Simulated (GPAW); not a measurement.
**PbS (honeycomb monolayer): G0W0 with GPAW, start to end**

Wanted: ground state, empty states, screening and self-energy for PbS (honeycomb monolayer).

Calculated with GPAW 26.7.0; PBE and many-body steps on it, plane waves.

## (1) Starting point

The cell holds 2 atoms: 1 Pb and 1 S. Cell: a = 4.054 Å, b = 4.054 Å, c = 11.400 Å, α = 90.0°, β = 90.0°, γ = 120.0°. Vacuum lies along c.

The start is a generated structure, not a measured one. Spin-orbit coupling is left out unless a step names it.

## (2) Relaxation

This step: GPAW 26.7.0; DFT, PBE, plane waves, PAW.

A relaxation at this level of theory: leftover forces would pass straight into the levels.

run.py

```python
import json
import numpy as np
from gpaw.mpi import world
from ase import Atoms
from ase.constraints import FixSymmetry
from ase.filters import FrechetCellFilter
from ase.optimize import BFGS
from gpaw import GPAW, PW, FermiDirac

atoms = Atoms(['Pb', 'S'],
    cell=[[4.0538454295, 0.0000000000, 0.0000000000],
      [-2.0269227148, 3.5107331250, 0.0000000000],
      [0.0000000000, 0.0000000000, 11.4000000000]],
    scaled_positions=[[0.3333333333, 0.6666666667, 0.4824561404],
      [0.6666666667, 0.3333333333, 0.5175438596]],
    pbc=(True, True, False))
atoms.set_constraint(FixSymmetry(atoms))
atoms.calc = GPAW(mode=PW(550),
    xc='PBE',
    kpts={'size': (9, 9, 1), 'gamma': True},
    occupations=FermiDirac(0.02),
    convergence={'density': 1e-5},
    txt='relax.txt')
steps = []
opt = BFGS(FrechetCellFilter(atoms, mask=[1, 1, 0, 0, 0, 1]), logfile='bfgs.log')
opt.attach(lambda: steps.append([atoms.get_potential_energy(), atoms.cell[:], atoms.positions.copy(), atoms.get_forces()]))
converged = opt.run(fmax=0.03, steps=50)
res = {'converged': bool(converged), 'steps': steps, 'cell': atoms.cell[:], 'frac': atoms.get_scaled_positions()}

if world.rank == 0:
    with open('result.json', 'w') as f:
        json.dump(res, f, default=lambda x: x.tolist())
```

On the command line:

```bash
> mpirun -n 4 gpaw python run.py
```

Numbers of over 12 decimals in the logs are rounded to 6 here.

Output:

```text
Step     Time          Energy          fmax
BFGS:    0        -6.233572        6.929402
BFGS:    1        -7.457977        3.684580
BFGS:    2        -8.094945        0.819270
[...]
BFGS:   11        -8.536066        0.087893
BFGS:   12        -8.537428        0.017660
```

The job ended after 88 s (4 MPI ranks of Arm Neoverse V1, shared host; peak memory 1.1 GiB; 5.8 min of CPU time).

Relaxation path:

```csv
step,energy less that of the first step (eV),largest force (eV/Å)
1,0.0000,2.8325
2,-1.2244,1.7564
3,-1.8614,0.6786
4,-1.9195,0.3806
5,-1.9270,0.2928
6,-1.9327,0.2482
7,-1.9535,0.1256
8,-1.9849,0.1821
9,-2.0265,0.2792
10,-2.1927,1.0002
11,-2.2938,0.3668
12,-2.3025,0.0879
13,-2.3039,0.0003
```

The atoms that moved most (Å):

```csv
atom,dx,dy,dz,length
Pb1,0.000,0.000,-0.519,0.519
S2,0.000,0.000,0.519,0.519
```

The relaxed structure:

```xyz
2
Lattice="3.9559 0.0000 0.0000 -1.9780 3.4259 0.0000 0.0000 0.0000 11.4000" Properties=species:S:1:pos:R:3
Pb    0.0000    2.2839    4.9805
S     1.9780    1.1420    6.4191
```

## (3) Ground state

The ground-state density comes first.

run.py

```python
import json
import numpy as np
from gpaw.mpi import world
from ase import Atoms
from gpaw import GPAW, PW, FermiDirac

atoms = Atoms(['Pb', 'S'],
    cell=[[3.9559158722, 0.0000000000, 0.0000000000],
      [-1.9779579361, 3.4259236405, 0.0000000000],
      [0.0000000000, 0.0000000000, 11.4000000000]],
    scaled_positions=[[0.3333333333, 0.6666666667, 0.4368901553],
      [0.6666666667, 0.3333333333, 0.5630768341]],
    pbc=(True, True, False))
calc = GPAW(mode=PW(450),
    xc='PBE',
    kpts={'size': (9, 9, 1), 'gamma': True},
    occupations=FermiDirac(0.001),
    nbands=-7,
    convergence={'density': 1e-6, 'bands': -3},
    maxiter=100,
    txt='gs.txt')
atoms.calc = calc
res = {'energy': atoms.get_potential_energy()}
kpts = calc.get_ibz_k_points()
res['kpts'] = kpts
res['eigenvalues'] = [calc.get_eigenvalues(kpt=k) for k in range(len(kpts))]
res['n_electrons'] = calc.get_number_of_electrons()
calc.write('gs.gpw')

if world.rank == 0:
    with open('result.json', 'w') as f:
        json.dump(res, f, default=lambda x: x.tolist())
```

On the command line:

```bash
> mpirun -n 4 gpaw python run.py
```

Output:

```text
__  _  _
 | _ |_)|_||  |
 |__||  | ||/\| - 26.7.0

Input parameters:
  mode=PW(ecut=450.000000),
  convergence={'density': 1e-06, 'bands': -3},
  kpts=MonkhorstPack(size=(9, 9, 1), gamma=True),
  maxiter=100,
  nbands=-7,
  occupations=Occupations(name='fermi-dirac', width=0.001, fixmagmom=False),
  xc=XC(name='PBE')
  [... matrices ...]
Diagonalizing LCAO Hamiltonian
Converting LCAO to pw mode

            S

        Pb

Atoms  # Å, Bohr magnetons
|   | symbol |         x |        y |        z |    initial magnetic moments |
| 0 |     Pb | -0.000000 | 2.283949 | 4.980548 | ( 0.0000,  0.0000,  0.0000) |
| 1 |      S |  1.977958 | 1.141975 | 6.419076 | ( 0.0000,  0.0000,  0.0000) |

Unit cell  # Å
| periodic |         x |        y |         z |   lengths |     angles |
|      yes |  3.955916 | 0.000000 |  0.000000 |  3.955916 |  90.000000 |
|      yes | -1.977958 | 3.425924 |  0.000000 |  3.955916 |  90.000000 |
|       no |  0.000000 | 0.000000 | 11.400000 | 11.400000 | 120.000000 |

Number of symmetries: 6
Symmetry operations  # r_c * U_cc + t_c -> r_c
|   | kind |            matrix            |
| 0 |  σ   |  1, 1, 0,  0,-1, 0,  0, 0, 1 |
| 1 |  E   |  1, 0, 0,  0, 1, 0,  0, 0, 1 |
| 2 |  C3  |  0, 1, 0, -1,-1, 0,  0, 0, 1 |
| 3 |  σ   |  0,-1, 0, -1, 0, 0,  0, 0, 1 |
| 4 |  σ   | -1, 0, 0,  1, 1, 0,  0, 0, 1 |
| 5 |  C3  | -1,-1, 0,  1, 0, 0,  0, 0, 1 |

BZ-sampling:
  Number of BZ points: 81
  Number of IBZ points: 12

  Monkhorst-Pack size: [9, 9, 1]
  Monkhorst-Pack shift: [0, 0, 0]

K-points  # in reciprocal-cell coordinates
|     |                                coordinates |     weight |
|   0 | (  0.00000000,   0.00000000,   0.00000000) | 0.01234568 |
|   1 | (  0.11111111,   0.00000000,   0.00000000) | 0.07407407 |
|   2 | (  0.22222222,  -0.11111111,   0.00000000) | 0.07407407 |
|   3 | (  0.22222222,   0.00000000,   0.00000000) | 0.07407407 |
|   4 | (  0.33333333,  -0.11111111,   0.00000000) | 0.14814815 |
|   5 | (  0.33333333,   0.00000000,   0.00000000) | 0.07407407 |
|   6 | (  0.33333333,   0.33333333,   0.00000000) | 0.02469136 |
|   7 | (  0.44444444,  -0.22222222,   0.00000000) | 0.07407407 |
|   8 | (  0.44444444,  -0.11111111,   0.00000000) | 0.14814815 |
|   9 | (  0.44444444,   0.00000000,   0.00000000) | 0.07407407 |
| ... |                                            |            |
|  11 | (  0.44444444,   0.44444444,   0.00000000) | 0.07407407 |

Plane wave coefficients: 3368
Cutoff: 450.000000 eV

Spin-components: 1 (collinear spins)
Bands:           17
Projectors:      11
Spin-degeneracy: 2
Datatype:        complex128

  Storage: CPU
  Wave functions: 10_780_992 bytes (2_695_248 per core)
  Projectors: 13_951_872 bytes (3_487_968 per core)
  [... matrices ...]
Parallelization:
  kpt:    4
  domain: 1
  band:   1

Density:
  Valence electrons: 20.0
  Components: 1
  Grid points: [20 20 56]
  Charge: 0.0  # |e|

Potential:
  Grid points: [20 20 56]

species:
  Pb:
    name:    Lead
    Z:       82.0
    valence: 14
    core:    68
    charge:  0.0  # [|e|]
    compensation charges:
      type: gauss
      rc: 0.38  # [Å]
      lmax: 2
    cutoffs:
      filter: 2.36  # [Å]
      core: 2.43  # [Å]
    projectors
    | kind |    occ | energy [eV] | rcut [Å] |
    |   6s |  2.000 |     -11.969 |    1.259 |
    |   6p |  2.000 |      -3.506 |    1.275 |
    |   5d | 10.000 |     -21.211 |    1.217 |
    |    s |        |      15.243 |    1.259 |
    |    p |        |      23.705 |    1.275 |
    |    d |        |       6.001 |    1.217 |

    Using partial waves for Pb as LCAO basis

  S:
    name:    Sulfur
    Z:       16.0
    valence: 6
    core:    10
    charge:  0.0  # [|e|]
    compensation charges:
      type: gauss
      rc: 0.24  # [Å]
      lmax: 2
    cutoffs:
      filter: 1.77  # [Å]
      core: 1.66  # [Å]
    projectors
    | kind |    occ | energy [eV] | rcut [Å] |
    |   3s |  2.000 |     -17.254 |    0.974 |
    |   3p |  4.000 |      -7.008 |    0.979 |
    |    s |        |       9.957 |    0.974 |
    |    p |        |      20.203 |    0.979 |
    |    d |        |       0.000 |    0.900 |

    Using partial waves for S as LCAO basis

Reference energy: -578132.083262  # eV

eigensolver:
  PPCG
  Converge bands: -3
  niter=2

density mixing:
  MSR1-Mixer
  Pratt-step length: 0.05
  Maximum mixing coefficient: 0.75
  Old densities: 10
  SVD Regularization: 0.005
  Good broyden scale: 1.0
  Trust region scale: 1.0
  Backstep threshold: 4.0
  History deletion threshold: 6.0
  Fourier metric: weight=20.0, sigma=0.015

occupation numbers:
  Fermi-Dirac:
    width: 0.0010  # eV

poisson solver:
  ecut: 3600.000000  # eV

xc functional:
  name: PBE with 2 nearest neighbor stencil

Initialization done in: 0.872 s

convergence criteria:
- Maximum integral of absolute [dens]ity change: 1e-06 electrons / valence electron
- Maximum [total energy] change in last 3 cyles: 0.0005 eV / valence electron
- Maximum integral of absolute [eigenst]ate change: 4e-08 eV^2 / valence electron
maximum number of iterations: 100

SCF iterations
|iter     |     time |      energy | eigst |  dens |
|iter:   1|  |   -9.076952 | +1.36 |       |
|iter:   2|  |   -8.880363 | +0.29 | -1.11 |
|iter:   3|  |   -8.514610 | -0.65 | -1.18 |
|iter:   4|  |   -8.512132 | -1.79 | -1.61 |
|iter:   5|  |   -8.511187c| -2.35 | -1.91 |
|iter:   6|  |   -8.511038c| -3.46 | -2.44 |
|iter:   7|  |   -8.511047c| -4.49 | -3.16 |
|iter:   8|  |   -8.511048c| -5.55 | -3.69 |
|iter:   9|  |   -8.511048c| -6.45 | -4.24 |
|iter:  10|  |   -8.511048c| -7.37 | -4.85 |
|iter:  11|  |   -8.511048c| -7.42c| -5.32 |
|iter:  12|  |   -8.511048c| -8.07c| -5.73 |
|iter:  13|  |   -8.511048c| -8.39c| -6.21c|

Converged in 13 steps
SCF loop duration: 3.322 s (0.256 s/step)
Energy contributions relative to reference atoms: (reference = -578132.083262)
  [... matrices ...]
Energy contributions:
  Kinetic:          14.277427
  Coulomb:         -15.212502
  Zero:              0.060430
  External:          0.000000
  Xc:               -7.636403
  Entropy:          -0.000000
  Spinorbit:         0.000000
  ----------------------------
  Free energy:      -8.511048
  Extrapolated:     -8.511048

dipole moment: (-1.618095, 0.934211, -0.248873)  # |e|*Ang

Fermi level: -1.164
Eigenvalues  # (at kpt = [0.000, 0.000, 0.000])
| band index |      eig [eV] | occ [0-2] |
|          0 |       -17.875 |     2.000 |
|        ... |               |           |
|          2 |       -17.810 |     2.000 |
|          3 |       -17.776 |     2.000 |
|          4 |       -17.776 |     2.000 |
|          5 |       -14.231 |     2.000 |
|          6 |        -8.327 |     2.000 |
|          7 |        -2.467 |     2.000 |
|          8 |        -2.467 |     2.000 |
|          9 |        -2.182 |     2.000 |
|         10 |         0.043 |     0.000 |
|         11 |         3.114 |     0.000 |
|         12 |         3.124 |     0.000 |
|         13 |         3.124 |     0.000 |
|         14 |         4.215 |     0.000 |
|         15 |         6.058 |     0.000 |
|         16 |         7.550 |     0.000 |

Gap: 2.103 eV
Transition (v -> c):
  (s=0, k=2, n=9, [0.22, -0.11, 0.00]) -> (s=0, k=0, n=10, [0.00, 0.00, 0.00])
Direct/indirect transitions are different
Direct gap: 2.225 eV
Transition at: (s=0, k=0, n=9, [0.00, 0.00, 0.00])
vacuum-level: 3.626  # V
# Writing to gs.gpw (mode='')
  [... matrices ...]
```

It took 6.1 s on 4 MPI ranks; peak memory 0.7 GiB.

Numbers from this step:

* total energy: -8.511 eV
* gap: 2.103 eV
* k of the valence top: 0.2222, -0.1111, 0
* k of the conduction bottom: 0, 0, 0
* least direct gap: 2.225 eV

The gap is indirect, with the least direct gap 0.12 eV higher.

## (4) Empty states on the mesh, 6×6×1 mesh, 261 bands

The sums over transitions need many empty states on a uniform mesh; this step solves for them.

run.py

```python
import json
import numpy as np
from gpaw.mpi import world
from gpaw import GPAW

calc = GPAW('gs.gpw').fixed_density(kpts={'size': (6, 6, 1), 'gamma': True},
    parallel={'domain': 1, 'band': 1},
    txt='nscf.txt')
calc.diagonalize_full_hamiltonian(nbands=261)
calc.write('full.gpw', mode='all')
res = {}
kpts = calc.get_ibz_k_points()
res['kpts'] = kpts
res['eigenvalues'] = [calc.get_eigenvalues(kpt=k) for k in range(len(kpts))]
res['n_electrons'] = calc.get_number_of_electrons()

if world.rank == 0:
    with open('result.json', 'w') as f:
        json.dump(res, f, default=lambda x: x.tolist())
```

On the command line:

```bash
> mpirun -n 4 gpaw python run.py
```

Output:

```text
Diagonalizing LCAO Hamiltonian
Converting LCAO to pw mode
convergence criteria:
- Maximum integral of absolute [eigenst]ate change: 4e-08 eV^2 / valence electron
maximum number of iterations: 100

SCF iterations
|iter     |     time |      energy | eigst |  dens |
|iter:   1|  |             | +1.41 |       |
|iter:   2|  |             | +0.30 |       |
|iter:   3|  |             | -0.44 |       |
[...]
|iter:  13|  |             | -6.36 |       |
|iter:  14|  |             | -7.03 |       |
|iter:  15|  |             | -7.54c|       |
SCF steps: 15
  __  _  _
 | _ |_)|_||  |
 |__||  | ||/\| - 26.7.0

Input parameters:
  mode=PW(ecut=450.000000),
  convergence={'density': 1e-06, 'bands': -3},
  gpts=array([20, 20, 56]),
  kpts=MonkhorstPack(size=(6, 6, 1), gamma=True),
  maxiter=100,
  nbands=17,
  occupations=Occupations(name='fermi-dirac', width=0.001, fixmagmom=False),
  parallel={'domain': 1, 'band': 1},
  xc=XC(name='PBE')
Matrix size: 3303x3303
# Writing to full.gpw (mode='all')
  [... matrices ...]

timing:  # [seconds]
  Total: 71.150  # ━━━━━━━━━━━━━━━━━━━━━━━━━━━━━━━━━━━━━━━━━━━━━━━━━━━━━━━━━━
```

Elapsed: 76 s, on 4 MPI ranks; peak memory 4.1 GiB; 5 min of CPU time.

Numbers from this step:

| Property | Result |
| --- | --- |
| gap | 2.114 eV |
| k of the valence top | 0.1667, 0, 0 |
| k of the conduction bottom | 0, 0, 0 |
| least direct gap | 2.225 eV |
| k points computed | 7 |
| lowest point of the top converged band, above the valence top | 79.1140 eV |

On this mesh the gap is 2.114 eV.

## (5) Screening and self-energy, 6×6×1 mesh, 116 bands, screening to 48 eV

Now the one-shot GW correction: screening in the RPA, then the self-energy of the levels asked for.

This step: G0W0 on PBE, plane waves, PAW.

run.py

```python
import json
import numpy as np
from gpaw.mpi import world
from gpaw.response.g0w0 import G0W0

gw = G0W0('full.gpw',
    filename='gw',
    kpts=[0, 1],
    bands=(8, 12),
    ecut=48,
    nbands=116,
    truncation='2D',
    integrate_gamma='sphere',
    q0_correction=True,
    frequencies={'type': 'nonlinear', 'domega0': 0.15, 'omega2': 15.0},
    eta=0.1,
    nblocksmax=True)
gw.calculate()
res = {mode: {k: v for k, v in r.items() if k != 'sigma_eskwn'}
       for mode, r in gw.all_results.items()}

if world.rank == 0:
    with open('result.json', 'w') as f:
        json.dump(res, f, default=lambda x: x.tolist())
```

On the command line:

```bash
> mpirun -n 4 gpaw python run.py
```

Output:

```text
Using integrator: PointIntegrator
NonLinearFrequencyDescriptor(from 0.000 to 62.662 eV, 154 points)
Nonperiodic BCs:  [False False  True]
Using integrator: PointIntegrator
NonLinearFrequencyDescriptor(from 0.000 to 62.662 eV, 154 points)
Nonperiodic BCs:  [False False  True]
Applying analytical 2D correction to W:
    Evaluating Gamma point contribution to W on a 19x19x1 grid
  ___  _ _ _
 |   || | | |
 | | || | | |
 |__ ||_____|
 |___|

BZ k-points: Symmetries present (total): 6

  [... matrices ...]
36 k-points: 6 x 6 x 1 Monkhorst-Pack grid + [1/12,1/12,0.000000]
7 k-points in the irreducible part of the Brillouin zone
       k-points in crystal coordinates                weights
   0:     0.00000000    0.00000000    0.00000000          1/36
   1:     0.16666667    0.00000000    0.00000000          6/36
   2:     0.33333333   -0.16666667    0.00000000          6/36
   3:     0.33333333    0.00000000    0.00000000          6/36
   4:     0.33333333    0.33333333    0.00000000          2/36
   5:     0.50000000    0.33333333    0.00000000         12/36
   6:     0.50000000    0.50000000    0.00000000          3/36

Distributing spins, k-points and bands (1 x 2 x 4) over 1 process
Number of blocks: 4

Quasi particle states:
k-points (IBZ indices): [0, 1]
Band range: (8, 12)
  [... matrices ...]
Computational parameters:
Plane wave cut-off: 48 eV
Number of bands: 116
Coulomb cutoff: 2D
Broadening: 0.1 eV

fxc modes: GW
Kernel: RPA
Using full-frequency real axis integration
Summing all q:

Calculating screened Coulomb potential
2D Coulomb truncation
NonLinearFrequencyDescriptor(from 0.000 to 62.662 eV, 154 points)
Removing empty qpoint cache files...

Calculating chi0 body with:
    Ground state adapter containing:
    Number of spins: 1
    Number of kpoints: 36
    Number of irreducible kpoints: 7
    Number of completely occupied states: 10
    Number of partially occupied states: 10
    Occupied states memory: 3.41796875 M / cpu

    Linear response parametrization:
    q_c: [1.3877787807814457e-17, 1.3877787807814457e-17, 0.0]
    Number of frequency points: 154
    Planewave cutoff: 48.0
    Number of bands: 116
    Number of planewaves: 109
    Broadening (eta): 0.1
    comm.size: 4
    kncomm.size: 1
    blockcomm.size: 4

    Memory estimate of potentially large arrays:
        chi0_wGG: 6.979652 M / cpu
Integrating chi0 body.

Symmetries of q_c:
    Direct symmetries (Uq -> q): 6
    Indirect symmetries (TUq -> q): 6
In total 12 allowed symmetries.

  [... matrices ...]
7 groups of equivalent kpoints. 80.555556% reduction.

Integral kind: spectral function
Integrating chi0 head and wings.

Symmetries of q_c:
    Direct symmetries (Uq -> q): 6
    Indirect symmetries (TUq -> q): 6
In total 12 allowed symmetries.

  [... matrices ...]
7 groups of equivalent kpoints. 80.555556% reduction.

Integral kind: spectral function wings

Calculating chi0 body with:
    Ground state adapter containing:
    Number of spins: 1
    Number of kpoints: 36
    Number of irreducible kpoints: 7
    Number of completely occupied states: 10
    Number of partially occupied states: 10
[... the further q-points ...]

Results:
f:      Occupation numbers
eps:     KS-eigenvalues [eV]
vxc:     KS vxc [eV]
exx:     Exact exchange [eV]
sigma:   Self-energies [eV]
dsigma:  Self-energy derivatives
Z:       Renormalization factors
qp:      QP-energies [eV]

k-point 0 (0): (0.000, 0.000, 0.000)                GW
band       f     eps     vxc     exx   sigma  dsigma       Z      qp
                                                                   GW
   8   1.000  -2.467 -15.410 -17.904   1.859  -0.370   0.730  -2.931
   9   1.000  -2.182 -13.287 -15.796   1.602  -0.378   0.726  -2.840
  10   0.000   0.043 -10.390  -7.068  -2.333  -0.265   0.791   0.825
  11   0.000   3.114  -3.017  -1.388  -1.448  -0.161   0.861   3.269

k-point 1 (1): (0.167, 0.000, 0.000)                GW
band       f     eps     vxc     exx   sigma  dsigma       Z      qp
                                                                   GW
   8   1.000  -2.729 -15.110 -17.705   1.904  -0.385   0.722  -3.228
   9   1.000  -2.071 -13.465 -15.847   1.514  -0.362   0.734  -2.708
  10   0.000   0.704 -11.258  -7.806  -2.290  -0.284   0.779   1.608
  11   0.000   2.204 -11.308  -7.287  -2.794  -0.326   0.754   3.129
```

Run time: 31 s. Hardware: 4 MPI ranks; peak memory 1.5 GiB.

Numbers from this step:

- G0W0 gap on the points computed: 3.533 eV
- least direct G0W0 gap on the computed points: 3.665 eV
- Z at the valence top: 0.7341
- Z at the conduction bottom: 0.7906
- starting gap on the mesh: 2.114 eV
- k of the valence top: 0.1667, 0, 0
- k of the conduction bottom: 0, 0, 0

The gap on the mesh goes from 2.11 eV to 3.53 eV, a correction of +1.42 eV.

Limits: finite bands, cutoff and mesh; no spin-orbit coupling. v1 is the top filled band, c1 the lowest empty one. The levels before and after the correction (eV, zero at the valence-band top of each column):

```csv
,conduction bottom,valence top
Kohn-Sham,2.11,0.00
G0W0,3.53,0.00
```

```csv
,level,energy (eV)
Kohn-Sham,Γ v2,-0.397
Kohn-Sham,Γ v1,-0.111
Kohn-Sham,Γ c1,2.114
Kohn-Sham,Γ c2,5.184
Kohn-Sham,(0.167 0 0) v2,-0.658
Kohn-Sham,(0.167 0 0) v1,0.000
Kohn-Sham,(0.167 0 0) c1,2.775
Kohn-Sham,(0.167 0 0) c2,4.274
G0W0,Γ v2,-0.223
G0W0,Γ v1,-0.132
G0W0,Γ c1,3.533
G0W0,Γ c2,5.977
G0W0,(0.167 0 0) v2,-0.520
G0W0,(0.167 0 0) v1,0.000
G0W0,(0.167 0 0) c1,4.316
G0W0,(0.167 0 0) c2,5.837
```

## (6) Where the time went

Times are wall times on 4 MPI ranks of Arm Neoverse V1, shared host, good to a factor of about two.

```csv
step,time,share,memory (GiB)
relaxation,88 s,44 %,1.1
ground state,6.1 s,3 %,0.7
empty states on the mesh,76 s,38 %,4.1
screening and self-energy,31 s,15 %,1.5
```

## (7) Outcome

| Item | Value |
| --- | --- |
| PBE gap | 2.10 eV, indirect |
| G0W0 gap on the mesh | 3.53 eV |
| GW settings | 6×6×1 mesh, 116 bands, screening to 48 eV, full frequency, Hilbert transform |
| known limits | not at the basis limit; no spin-orbit coupling |

What this shows: G0W0 moves the gap on the mesh from 2.11 eV to 3.53 eV (+1.42 eV), with Z of 0.73 and 0.79 at the edges. Only 2 of the mesh's irreducible points were corrected, so a valley elsewhere could overtake. Bands and cutoff are finite, so the gap is not at the basis limit. The miss can reach some tenths of an eV and take either sign; the mesh is an error of its own. These stock PAW sets were not made for GW. In the G0W0 run levels were corrected at 2 k points alone, so a gap called «on the mesh» is the least over those, and an edge elsewhere would be missed. Where an edge is built on 6p states of lead, bismuth or thallium, scalar-relativistic gaps usually stand too wide, by a few tenths to over one eV. The many-body steps are scalar-relativistic: spin-orbit coupling is not in them.

[Paths, hosts, dates, memory and timing lines, banners, echoed tables and standing remarks are left out of the program output.]

[Logs are printed without paths, hosts, clocks, repeated set-up lines and the standing remarks that a program may print on its own settings, such as how far it seeks lower states.]

[Runs of the session that timed out or met a known fault of the program may be left out.]

[Hosts, paths, dates, database ids (printed as entryN), source tags and the programs' standing remarks are cut or masked in the printed files.]
